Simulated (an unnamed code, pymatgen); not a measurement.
# Diffraction from HAuS2 with H on site 4 exchanged with S on site 2

Space group Pmn2_1 (no. 31), a = 3.5366 Å, b = 9.5921 Å, c = 5.4113 Å.

| site | atom | x | y | z |
| --- | --- | --- | --- | --- |
| 2a | Au | 0 | 0.7729 | 0.2806 |
| 2a | S | 0 | 0.1249 | 0.0045 |
| 2a | S | 0 | 0.3368 | 0.5547 |
| 2a | H | 1/2 | 0.7505 | 0.8453 |

A made-up structure: cell and coordinates come from a PBE relaxation of a made-up starting structure.

Simulated with pymatgen: kinematic powder X-ray diffraction, neutral independent atoms without anomalous dispersion, Lorentz-polarisation factor of an unpolarised beam without monochromator; no thermal factor.

Radiation: X-rays of λ = 0.8266 Å; lines of intensity 0.1 or more. Sites are counted in the order of the table. The series: H on site 4 exchanged with S on site 2. At x = 0.5 the mixed sites hold 0.5 S, 0.5 H (multiplicity 2); 0.5 H, 0.5 S (multiplicity 2), and the other members scale with x.

The cell is held, so positions stay and only intensities move (strongest line of each pattern = 100).

```
2θ (°)  hkl  x = 0   0.05   0.15    0.2    0.5
  4.94  010    7.0    6.7    5.9    5.5    3.4
  9.89  020   55.0   56.9   60.9   62.9   76.5
 10.06  011  100.0  100.0  100.0  100.0  100.0
 13.22  021    9.9    9.8    9.5    9.3    8.3
 14.31  110   21.1   21.3   21.8   22.0   23.3
 14.85  030    2.6    2.6    2.5    2.5    2.2
 16.05  101   29.3   30.4   32.6   33.8   41.9
 16.70  120    2.0    2.2    2.6    2.8    4.1
 16.80  111    3.5    3.5    3.4    3.3    3.0
 17.27  031   21.1   21.2   21.3   21.3   21.4
 17.57  002    6.0    6.4    7.1    7.5   10.2
 18.27  012    0.4    0.4    0.5    0.5    0.8
 18.89  121   39.4   40.7   43.4   44.9   54.2
 19.85  040    3.3    3.5    4.0    4.3    6.2
```

Among lines that reach an intensity of 2 and stay in both lists, at x = 0.5 120 rises most in proportion (2.0 to 4.1) and 010 falls most (7.0 to 3.4). Each list is scaled to its own strongest line, so a change of that line moves all others; ratios of lines are what counts.

The contrast between H and S is 15 electrons for X-rays and 6.59 fm for neutrons (-3.739 and 2.847 fm).

The same ends with neutrons of λ = 1.594 Å (isotropic B of 0.42 Å² (Au), 0.62 Å² (S) and 1.06 Å² (H)), 2θ from 5° to 50°, the lines of either list (24 at most); a dash means under 0.1:

| 2θ (°) | hkl | x = 0 | 0.5 |
| --- | --- | --- | --- |
| 9.53 | 010 | 4.0 | 1.3 |
| 19.13 | 020 | 9.1 | 46.5 |
| 19.47 | 011 | 100.0 | 100.0 |
| 25.66 | 021 | 14.1 | 5.6 |
| 27.80 | 110 | 16.9 | 22.9 |
| 28.87 | 030 | 0.9 | - |
| 31.23 | 101 | 3.9 | 30.2 |
| 32.52 | 120 | 0.9 | 12.8 |
| 32.73 | 111 | 6.8 | 3.1 |
| 33.66 | 031 | 24.9 | 25.0 |
| 34.26 | 002 | 0.8 | 6.0 |
| 35.64 | 012 | 0.3 | 3.2 |
| 36.89 | 121 | 6.0 | 36.2 |
| 38.82 | 040 | 0.3 | 4.0 |
| 39.27 | 130 | 30.6 | 18.0 |
| 39.53 | 022 | 4.1 | 11.6 |
| 42.63 | 041 | 3.2 | 5.8 |
| 43.05 | 131 | 10.6 | 11.4 |
| 44.68 | 112 | 62.0 | 53.4 |
| 45.40 | 032 | 2.6 | 10.1 |
| 47.35 | 140 | 5.7 | 10.2 |
| 47.96 | 122 | 2.3 | 0.3 |
| 49.09 | 050 | 0.2 | 2.0 |

Measured cost of this study's runs, whether or not they are used above (HAuS2), all on 4 threads of Intel Xeon Platinum 8559C (Emerald Rapids), shared host:

| program | run | level | atoms | k-mesh | cutoff | runs | wall time |
| --- | --- | --- | --- | --- | --- | --- | --- |
| pymatgen | X-ray powder pattern | – | – | – | – | 5 | 1.1 s each |
| pymatgen | neutron powder pattern | – | – | – | – | 2 | 1.1 to 1.2 s each |
| unnamed code | cell relaxation | PBE | 8 | 7×3×5 | 420 eV | 1 | 30 s |

[Logs are printed without paths, hosts, clocks, repeated set-up lines and the standing remarks that a program may print on its own settings, such as how far it seeks lower states.]

[A formula made up here can match a known compound.]
